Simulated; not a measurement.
# Simulated STM of 1 layer of PbS on Au(100), part 2 of 3

Wanted: filled- and empty-state images of 1 layer of PbS on Au(100).

Plane-wave DFT, PBE-D3(BJ), built-in PAW (the session's first sound run).

So far, work function, upper face (eV): step 2 (relaxing the slab) 3.93.

## Step 3: Images and spectra

This step: plane-wave DFT, PBE-D3(BJ), built-in PAW; Tersoff-Hamann images.

In the Tersoff-Hamann model the current follows the density of the states between the Fermi level and the bias, at the tip's place. That density is a faint tail, so the mesh is dense, empty bands are added and converged tightly, and narrow windows give the spectrum.

File input.yaml:

```yaml
crystal:
  lattice:
    - [4.20021428, 0.0, 0.0]
    - [0.0, 4.20021428, 0.0]
    - [0.0, 0.0, 25.72]
  atoms:
    - { symbol: Au, position: [0.0, 0.5, 0.3304821151] }
    - { symbol: Au, position: [0.5, 0.0, 0.3304821151] }
    - { symbol: Au, position: [0.0, 0.0, 0.4097978227] }
    - { symbol: Au, position: [0.5, 0.5, 0.4097978227] }
    - { symbol: Au, position: [0.0, 0.5, 0.4871174599] }
    - { symbol: Au, position: [0.5, 0.0, 0.4871174599] }
    - { symbol: Au, position: [0.0, 0.0, 0.5614908325] }
    - { symbol: Au, position: [0.5, 0.5, 0.5700215734] }
    - { symbol: S, position: [0.5, 0.5, 0.6654653612] }
    - { symbol: Pb, position: [0.0, 0.0, 0.6686206887] }
kpoints:
  mp_grid: { grid: [14, 14, 1] }
hamiltonian:
  xc: pbe
  dispersion: d3bj
scf:
  occupations: { method: fermi_dirac, width: 0.05 }
  convergence: { dr2_threshold: 1.0e-09 }
  n_extra_bands: 22
efield:
  axis: 3
  dipole_correction: true
  ramp_position: 0.97
  ramp_width: 0.06
output:
  band_densities:
    - { e_range: [-0.3, 0] }
    - { e_range: [-1.0, 0] }
    - { e_range: [-2.0, 0] }
    - { e_range: [0, 0.3] }
    - { e_range: [0, 1.0] }
    - { e_range: [0, 2.0] }
    - { e_range: [-2.0, -1.8] }
    - { e_range: [-1.8, -1.6] }
    - { e_range: [-1.6, -1.4] }
    - { e_range: [-1.4, -1.2] }
    - { e_range: [-1.2, -1.0] }
    - { e_range: [-1.0, -0.8] }
    - { e_range: [-0.8, -0.6] }
    - { e_range: [-0.6, -0.4] }
    - { e_range: [-0.4, -0.2] }
    - { e_range: [-0.2, 0.0] }
    - { e_range: [0.0, 0.2] }
    - { e_range: [0.2, 0.4] }
    - { e_range: [0.4, 0.6] }
    - { e_range: [0.6, 0.8] }
    - { e_range: [0.8, 1.0] }
    - { e_range: [1.0, 1.2] }
    - { e_range: [1.2, 1.4] }
    - { e_range: [1.4, 1.6] }
    - { e_range: [1.6, 1.8] }
    - { e_range: [1.8, 2.0] }
  band_residual_tolerance: 0.0001
  dos: { projected: true, e_range: [-5, 4] }
  write_potential: true
  write_density: true
  volumetric_format: npy
```

Launch:

```
$ dft run input.yaml --threads 4 --pin off --max-ram 6144MiB --backend cpu --events-out ev --progress --plain --runs-dir out
```

Numbers of over 12 decimals in the logs are rounded to 6 here.

What it wrote:

```text
[...]
Crystal: 10 atoms, lattice volume = 453.747 Å³
Basis set: ecut = 420 eV, 8769 PW (Γ)
Bands: 108, of which v1, the nominal top of the filled ones, is band 86 counted from 1 (85 counted from 0)
Symmetry: 8 space group operations
[...]
k-points: 36 of 196
[...]
SCF iter   1: F=—  HF=-118007.050029 eV  |F-HF|=—  |Δ(HF+E_count)|=         —  Δρ=3.09e-3  dr2=7.20e-1  ethr=1.77e-3  p=0.055 e·Å  D=2.20e-2 V/Å  ΔV_dip=-0.57 eV  dr2_dipole=1.51e-1  V_vac-E_F(+/−)=4.12/4.68 eV  ⟨swp⟩=6.4  Hψ=15796  notcnv=0  defer=371
[...]
SCF iter  10: F=-118007.017624 eV  HF=-118007.017624 eV  |F-HF|=4.51e-10  |Δ(HF+E_count)|=   1.94e-9  Δρ=2.75e-7  dr2=4.19e-10  ethr=1.00e-12  p=0.110 e·Å  D=4.38e-2 V/Å  ΔV_dip=-1.13 eV  dr2_dipole=1.84e-11  V_vac-E_F(+/−)=3.97/5.10 eV  ⟨swp⟩=20.0  Hψ=20319  notcnv=0
SCF 1 converged in 10 iterations: F = -118007.017624 eV  dr2 = 4.19e-10
[...]
WARN: The output density's exchange-correlation potential varies sharply where the density is thin. Do not read a vacuum level from v_tot or v_xc, or from such a field of the output density. On a cell that repeats whose density bears no net charge and no dipole along the vacuum's axis use v_es (v_loc + v_h of the components); under efield.dipole_correction with no amplitude use v_es + v_field, which holds any externa [...]
SCF converged after 10 iterations
Free energy (F): -118007.017624 eV
[...]
Internal energy: -118006.990228 eV  (E = F + TS)
E sigma→0 (E₀):  -118007.003926 eV
Entropy (-TS):   -0.027396 eV (-2.740 meV/atom)
Fermi energy:    4.429160 eV
Dipole field:    D = 0.043791 V/Å  (p = 0.109809 e·Å, saw-weighted, corrected)
Work function:   Φ+ = 3.9692 eV   Φ− = 5.0955 eV
[...]
--- Band table (eV; the first three rows and the last of 36) ---
  k-point 0: bands = [... 82 lower, 2.7249, 2.7775, 3.2074, 5.1583, 6.1890, 6.4619, 6.4619, 7.4307, ... 18 higher]
  k-point 1: bands = [... 82 lower, 2.7378, 2.9230, 3.1362, 5.2417, 5.8541, 6.2598, 6.6342, 7.4956, ... 18 higher]
  k-point 2: bands = [... 82 lower, 2.6790, 2.9728, 3.2548, 4.9210, 5.4611, 6.0109, 7.0880, 7.1120, ... 18 higher]
  k-point 35: bands = [... 82 lower, 3.7853, 4.0968, 4.1190, 4.1190, 4.4928, 4.4928, 4.5925, 4.6115, ... 18 higher]
--- Band densities, each state counted as filled ---
  window                                       electrons  max residual (eV)  cut levels
  e_range: [-0.3, 0]                            0.877551             3.8e-6           0
  e_range: [-1, 0]                              3.734694             3.8e-6           0
  e_range: [-2, 0]                             13.622449             3.8e-6           0
  e_range: [0, 0.3]                             0.979592             3.6e-5           0
  e_range: [0, 1]                               2.979592             5.0e-5           0
  e_range: [0, 2]                               6.540816             5.0e-5           0
  e_range: [-2, -1.8]                           4.438776             2.7e-6           0
  e_range: [-1.8, -1.6]                         2.571429             2.7e-6           0
  e_range: [-1.6, -1.4]                         1.204082             2.3e-6           0
  e_range: [-1.4, -1.2]                         1.306122             2.0e-6           0
  e_range: [-1.2, -1]                           0.367347             1.9e-6           0
  e_range: [-1, -0.8]                           1.163265             1.9e-6           0
  e_range: [-0.8, -0.6]                         0.785714             1.7e-6           0
  e_range: [-0.6, -0.4]                         0.591837             1.9e-6           0
  e_range: [-0.4, -0.2]                         0.561224             1.9e-6           0
  e_range: [-0.2, 0]                            0.632653             3.8e-6           0
  e_range: [0, 0.2]                             0.734694             3.6e-5           0
  e_range: [0.2, 0.4]                           0.408163             3.1e-5           0
  e_range: [0.4, 0.6]                           0.367347             4.0e-5           0
  e_range: [0.6, 0.8]                           0.693878             5.0e-5           0
  e_range: [0.8, 1]                             0.775510             4.7e-5           0
  e_range: [1, 1.2]                             0.734694             4.2e-5           0
  e_range: [1.2, 1.4]                           0.591837             3.0e-5           0
  e_range: [1.4, 1.6]                           0.408163             2.3e-5           0
  e_range: [1.6, 1.8]                           0.765306             2.9e-5           0
  e_range: [1.8, 2]                             1.061224             3.4e-5           0
```

It took 79 s on 4 threads of Arm Neoverse V1, shared host; peak memory 2.4 GiB.

Numbers from this step:

| Quantity | Value |
| --- | --- |
| energy at zero smearing | -118007.0039 eV |
| work function, upper face | 3.969 eV |
| work function, lower face | 5.095 eV |
| dipole along the normal | 0.1098 e·Å |
| decay constant at -0.3 V | 1.257 Å⁻¹ |
| decay constant at -1 V | 1.226 Å⁻¹ |
| decay constant at -2 V | 1.240 Å⁻¹ |
| decay constant at +0.3 V | 1.127 Å⁻¹ |
| decay constant at +1 V | 1.040 Å⁻¹ |
| decay constant at +2 V | 0.8703 Å⁻¹ |
| step between the vacuum levels | -1.126 eV |

Tip height over the top atom over a1 and a2. Constant current at the density 9.534e-06 e/Å^3, sample bias +0.3 V.

Ten even steps from '_' (3.85 Å) to '@' (4.23 Å), each cell a mean:
```
@@@@@@@@%%%%##****++==--::....__....::--==++****##%%%%@@@@@@
@@@@@@@@%%%%##**++==----::....__....::----==++**##%%%%@@@@@@
@@@@%%%%%%##****++==--::....______....::--==++****##%%%%%%@@
%%%%######****++==----::....______....::----==++****######%%
######****++++====--::....__________....::--====++++****####
****++++++====----::::....__________....::::----====++++++**
==========----::::......______________......::::----========
----------::::::....______________________....::::::--------
::::::::........______________________________........::::::
..........__________________________________________........
....______________________________________________________..
..........__________________________________________........
::..............______________________________..............
----::::::::::......______________________......::::::::::--
========------::::....__________________....::::------======
++++++++======----::....______________....::----======++++++
**********++++==----::....__________....::----==++++********
%%########****++==----::....______....::----==++****########
%%%%%%%%####**++++==--::....______....::--==++++**####%%%%%%
@@@@@@%%%%####**++==--::::....__....::::--==++**####%%%%@@@@
@@@@@@@@%%%%##**++++==--::....__....::--==++++**##%%%%@@@@@@
@@@@@@@@%%%%##****++==--::....__....::--==++****##%%%%@@@@@@
```
Columns: a1 from 0 to 0.967; rows upwards: a2 from 0 to 0.967.

Tip height over the top atom over a1 and a2. Constant current at the density 1.072e-03 e/Å^3, sample bias +1 V.

Values in Å, 12 rows by 16 columns, each cell a mean:
```
2.94 2.91 2.86 2.77 2.65 2.49 2.31 2.14 2.09 2.21 2.40 2.57 2.71 2.82 2.89 2.93
2.87 2.85 2.79 2.70 2.58 2.42 2.25 2.10 2.06 2.16 2.33 2.50 2.64 2.75 2.82 2.86
2.74 2.72 2.66 2.57 2.45 2.30 2.16 2.06 2.04 2.10 2.22 2.37 2.51 2.62 2.69 2.73
2.56 2.54 2.48 2.39 2.28 2.18 2.11 2.08 2.07 2.09 2.14 2.23 2.33 2.43 2.51 2.55
2.31 2.29 2.24 2.17 2.13 2.11 2.11 2.13 2.13 2.12 2.11 2.11 2.14 2.20 2.26 2.30
2.12 2.11 2.07 2.05 2.06 2.09 2.13 2.15 2.16 2.14 2.11 2.07 2.05 2.06 2.09 2.12
2.18 2.16 2.12 2.08 2.07 2.09 2.12 2.14 2.15 2.14 2.11 2.08 2.08 2.10 2.14 2.18
2.41 2.39 2.33 2.25 2.18 2.13 2.11 2.11 2.11 2.11 2.11 2.15 2.21 2.29 2.36 2.40
2.65 2.62 2.56 2.47 2.35 2.23 2.13 2.07 2.06 2.09 2.17 2.28 2.41 2.52 2.59 2.64
2.80 2.78 2.72 2.63 2.50 2.35 2.19 2.07 2.04 2.12 2.26 2.42 2.57 2.67 2.75 2.79
2.91 2.88 2.83 2.74 2.62 2.46 2.28 2.12 2.07 2.19 2.36 2.54 2.68 2.78 2.86 2.90
2.95 2.92 2.87 2.78 2.66 2.51 2.32 2.15 2.10 2.23 2.41 2.58 2.72 2.83 2.90 2.94
```
Columns: a1 from 0 to 0.967; rows upwards: a2 from 0 to 0.967.

Tip height over the top atom over a1 and a2. Constant current at the density 5.164e-04 e/Å^3, sample bias -1 V.

Ten even steps from '_' (2.04 Å) to '@' (2.86 Å), each cell a mean:
```
@@@@@@@@@@%%####**++==--::..______..::--==++**####%%@@@@@@@@
@@@@@@@@%%%%##****++==--::..______..::--==++****##%%%%@@@@@@
@@@@%%%%%%####**++====--::::......::::--====++**####%%%%%%@@
%%%%%%######**++++====----::::::::::----====++++**######%%%%
########****++++======------------------======++++****######
********++++++==================================++++++******
============================================================
----------------========++++++++++++++========--------------
....::::::::----======++++++++++++++++++======----::::::::..
______....::----====++++++++++**++++++++++====----::....____
______....::::--====++++++++******++++++++====--::::....____
______....::----====++++++++******++++++++====----::....____
........::::----======++++++++++++++++++======----::::......
::::------------======++++++++++++++++++======------------::
============================================================
**++++++++++======================================++++++++++
######******++++======------------------======++++******####
%%%%%%####****++++==------::::::::::------==++++****####%%%%
%%%%%%%%%%####**++====--::::......::::--====++**####%%%%%%%%
@@@@@@@@%%%%##****++==--::....__....::--==++****##%%%%@@@@@@
@@@@@@@@@@%%####**++==--::..______..::--==++**####%%@@@@@@@@
@@@@@@@@@@%%%%##**++==--..__________..--==++**##%%%%@@@@@@@@
```
Columns: a1 from 0 to 0.967; rows upwards: a2 from 0 to 0.967.

Tip height over the top atom over a1 and a2. Constant current at the density 1.367e-05 e/Å^3, sample bias -1 V.

Values in Å, 12 rows by 16 columns, each cell a mean:
```
4.20 4.19 4.16 4.11 4.06 3.99 3.93 3.89 3.88 3.90 3.96 4.02 4.08 4.14 4.18 4.20
4.17 4.15 4.13 4.09 4.03 3.98 3.93 3.89 3.88 3.90 3.95 4.00 4.06 4.11 4.14 4.16
4.10 4.09 4.07 4.03 3.99 3.95 3.92 3.90 3.89 3.91 3.94 3.97 4.01 4.05 4.08 4.10
4.02 4.01 4.00 3.98 3.95 3.93 3.92 3.91 3.91 3.91 3.93 3.94 3.96 3.99 4.00 4.02
3.93 3.93 3.92 3.92 3.92 3.92 3.92 3.92 3.92 3.92 3.92 3.92 3.92 3.92 3.92 3.93
3.88 3.88 3.88 3.89 3.90 3.91 3.92 3.93 3.93 3.92 3.92 3.91 3.90 3.89 3.88 3.88
3.89 3.89 3.90 3.90 3.91 3.91 3.92 3.92 3.93 3.92 3.92 3.91 3.90 3.90 3.89 3.89
3.96 3.96 3.95 3.94 3.93 3.92 3.92 3.92 3.92 3.92 3.92 3.93 3.93 3.94 3.95 3.96
4.05 4.04 4.03 4.00 3.97 3.94 3.92 3.91 3.90 3.91 3.93 3.96 3.98 4.01 4.04 4.05
4.13 4.12 4.09 4.06 4.01 3.96 3.92 3.90 3.89 3.91 3.94 3.99 4.03 4.07 4.11 4.12
4.18 4.17 4.14 4.10 4.05 3.98 3.93 3.89 3.88 3.90 3.95 4.01 4.07 4.12 4.16 4.18
4.21 4.20 4.17 4.12 4.06 3.99 3.93 3.89 3.88 3.90 3.96 4.03 4.09 4.14 4.18 4.20
```
Columns: a1 from 0 to 0.967; rows upwards: a2 from 0 to 0.967.

Density over a1 and a2. Constant height 4 Å over the top atom, sample bias -1 V.

Values in units of 1e-5 e/Å³, 12 rows by 16 columns, each cell a mean:
```
2.3 2.2 2.1 1.8 1.6 1.3 1.2 1.1 1.0 1.1 1.2 1.4 1.7 1.9 2.2 2.3
2.1 2.0 1.9 1.7 1.5 1.3 1.2 1.1 1.0 1.1 1.2 1.4 1.6 1.8 2.0 2.1
1.8 1.7 1.6 1.5 1.4 1.2 1.1 1.1 1.1 1.1 1.2 1.3 1.4 1.5 1.7 1.7
1.4 1.4 1.4 1.3 1.2 1.2 1.1 1.1 1.1 1.1 1.1 1.2 1.3 1.3 1.4 1.4
1.2 1.2 1.1 1.1 1.1 1.1 1.1 1.1 1.1 1.1 1.1 1.1 1.1 1.1 1.1 1.2
1.0 1.0 1.0 1.1 1.1 1.1 1.1 1.1 1.1 1.1 1.1 1.1 1.1 1.1 1.0 1.0
1.1 1.1 1.1 1.1 1.1 1.1 1.1 1.1 1.1 1.1 1.1 1.1 1.1 1.1 1.1 1.1
1.2 1.2 1.2 1.2 1.2 1.1 1.1 1.1 1.1 1.1 1.1 1.1 1.2 1.2 1.2 1.2
1.6 1.5 1.5 1.4 1.3 1.2 1.1 1.1 1.1 1.1 1.2 1.2 1.3 1.4 1.5 1.6
1.9 1.8 1.7 1.6 1.4 1.3 1.1 1.1 1.1 1.1 1.2 1.3 1.5 1.6 1.8 1.9
2.2 2.1 2.0 1.8 1.5 1.3 1.2 1.1 1.0 1.1 1.2 1.4 1.6 1.9 2.1 2.2
2.4 2.3 2.1 1.9 1.6 1.4 1.2 1.1 1.0 1.1 1.2 1.5 1.7 2.0 2.2 2.3
```
Columns: a1 from 0 to 0.967; rows upwards: a2 from 0 to 0.967.

Local density of states 4 A over the top atom against energy, zero at the Fermi level; values in e/(Å³ eV):

```
energy (eV)  mean over the cell  over S (atom 9)  over Pb (atom 10)
      -1.90              7.6e-6           8.3e-6             7.4e-6
      -1.70              4.7e-6           5.8e-6             4.0e-6
      -1.50              1.1e-5           1.2e-5             1.2e-5
      -1.30              1.0e-5           1.5e-5             1.1e-5
      -1.10              7.6e-6           9.1e-6             6.6e-6
      -0.90              1.5e-5           1.6e-5             2.0e-5
      -0.70              1.5e-5           1.4e-5             2.1e-5
      -0.50              9.9e-6           1.0e-5             1.4e-5
      -0.30              1.1e-5           8.9e-6             2.1e-5
      -0.10              1.8e-5           7.8e-6             4.4e-5
       0.10              2.9e-5           2.3e-5             5.2e-5
       0.30              1.9e-5           1.1e-5             3.3e-5
       0.50              2.6e-5           1.3e-5             4.7e-5
       0.70              9.9e-5           4.4e-5             1.8e-4
       0.90              8.0e-5           4.4e-5             1.5e-4
       1.10              5.9e-5           2.7e-5             1.3e-4
       1.30              4.9e-5           1.2e-5             1.2e-4
       1.50              3.1e-4           2.4e-4             4.1e-4
       1.70              1.9e-4           1.3e-4             2.8e-4
       1.90              3.3e-4           2.4e-4             4.7e-4
```

States from -0.3 to 0 eV. The planar mean of the window's density by height over the top atom:

```
height over the top atom (Å)  planar mean of the window's density (e/Å³)
                        1.50                                     0.00177
                        1.75                                     0.00107
                        2.00                                      6.2e-4
                        2.25                                      3.5e-4
                        2.50                                      2.0e-4
                        2.75                                      1.1e-4
                        3.00                                      5.9e-5
                        3.25                                      3.2e-5
                        3.50                                      1.7e-5
                        3.75                                      9.2e-6
                        4.00                                      4.9e-6
                        4.25                                      2.6e-6
                        4.50                                      1.4e-6
                        4.75                                      7.3e-7
                        5.00                                      3.9e-7
                        5.25                                      2.1e-7
                        5.50                                      1.1e-7
                        5.75                                      5.8e-8
                        6.00                                      3.1e-8
                        6.25                                      1.7e-8
                        6.50                                      8.8e-9
                        6.75                                      4.7e-9
                        7.00                                      2.5e-9
```

Projected DOS per atom over height of the atomic layer and energy from the Fermi level. Layers: Au2 Au2 Au2 Au2 PbS from below.

Values in states/eV, 22 rows by 5 columns, each cell a mean:
```
0.11 0.14 0.15 0.24 0.57
0.16 0.14 0.15 0.20 0.46
0.23 0.22 0.20 0.23 0.65
0.35 0.19 0.19 0.19 0.61
0.23 0.23 0.20 0.15 0.57
0.20 0.26 0.20 0.18 0.65
0.17 0.18 0.18 0.12 0.26
0.31 0.32 0.30 0.24 0.39
0.16 0.17 0.17 0.17 0.17
0.31 0.24 0.23 0.23 0.33
0.27 0.24 0.21 0.29 0.25
0.33 0.31 0.27 0.40 0.76
0.36 0.27 0.25 0.38 0.72
1.01 0.78 0.61 0.73 0.82
3.08 2.96 2.37 1.45 0.81
3.44 2.28 2.02 1.82 0.58
3.25 1.52 2.06 1.90 0.50
3.58 1.68 2.17 2.77 0.68
2.26 1.46 1.35 2.66 0.66
2.93 2.49 2.63 3.06 0.68
1.30 2.42 2.51 2.68 0.41
1.85 2.16 1.53 2.59 0.56
```
Columns: height of the atomic layer (Å) from 8.5 to 17.2 (not evenly spaced); rows upwards: energy from the Fermi level (eV) from -4.97 to 3.92.

Band density in the ca plane at fractional y = 0.000, with atoms of Au and Pb within 0.2 Å of it.

Ten steps, logarithmic in the rise over the least value, from '0' (0.00 × 1e-2 Å⁻³) to '9' (3.32 × 1e-2 Å⁻³), each cell a mean:
```
44433478866654434788677656467865310000000000
44443467666555433566677642367754210000000000
55554345555455543466665532356543210000000000
66765334445578764445544321133322100000000000
78976323456799864333333221111111000000000000
79986423456799864333332211111110000000000000
68875333445699864344443321122221000000000000
55654344455467654455555431244432100000000000
45444456655555543566666542456653210000000000
44443467766654433676677644367764310000000000
34433479966654435899777667677865310000000000
```
Columns run along c (16.0 Å, from fractional 0.31 to 0.93 of the cell), rows up along a (4.2 Å). Atoms in or near the plane, at fractional coordinates: Au at (0.33, 0.50), Au at (0.41, 0.00), Au at (0.49, 0.50), Au at (0.56, 0.00), Pb at (0.67, 0.00).

Band density in the ca plane at fractional y = 0.000, with atoms of Au and Pb within 0.2 Å of it.

Ten even steps from '0' (-0.01 Å⁻³) to '9' (0.15 Å⁻³), each cell a mean:
```
00001257742110011465322211012211000000000000
11100133331111111233221111122110000000000000
11110011111111111122111111111100000000000000
22221001111233321111110000000000000000000000
23532000011366521100000000000000000000000000
24742100011268521100000000000000000000000000
23321000111355521111100000000000000000000000
22211011111122211111111100111000000000000000
11110112211111111122211111111110000000000000
11000145542111111343222111112210000000000000
00001259842110012599322211012211000000000000
```
Columns run along c (16.0 Å, from fractional 0.31 to 0.93 of the cell), rows up along a (4.2 Å). Atoms in or near the plane, at fractional coordinates: Au at (0.33, 0.50), Au at (0.41, 0.00), Au at (0.49, 0.50), Au at (0.56, 0.00), Pb at (0.67, 0.00).

[end of part 2 of 3]

[Logs are printed without paths, hosts, clocks, repeated set-up lines and the standing remarks that a program may print on its own settings, such as how far it seeks lower states.]

[Hosts, paths, dates, database ids (printed as entryN), source tags and the programs' standing remarks are cut or masked in the printed files.]
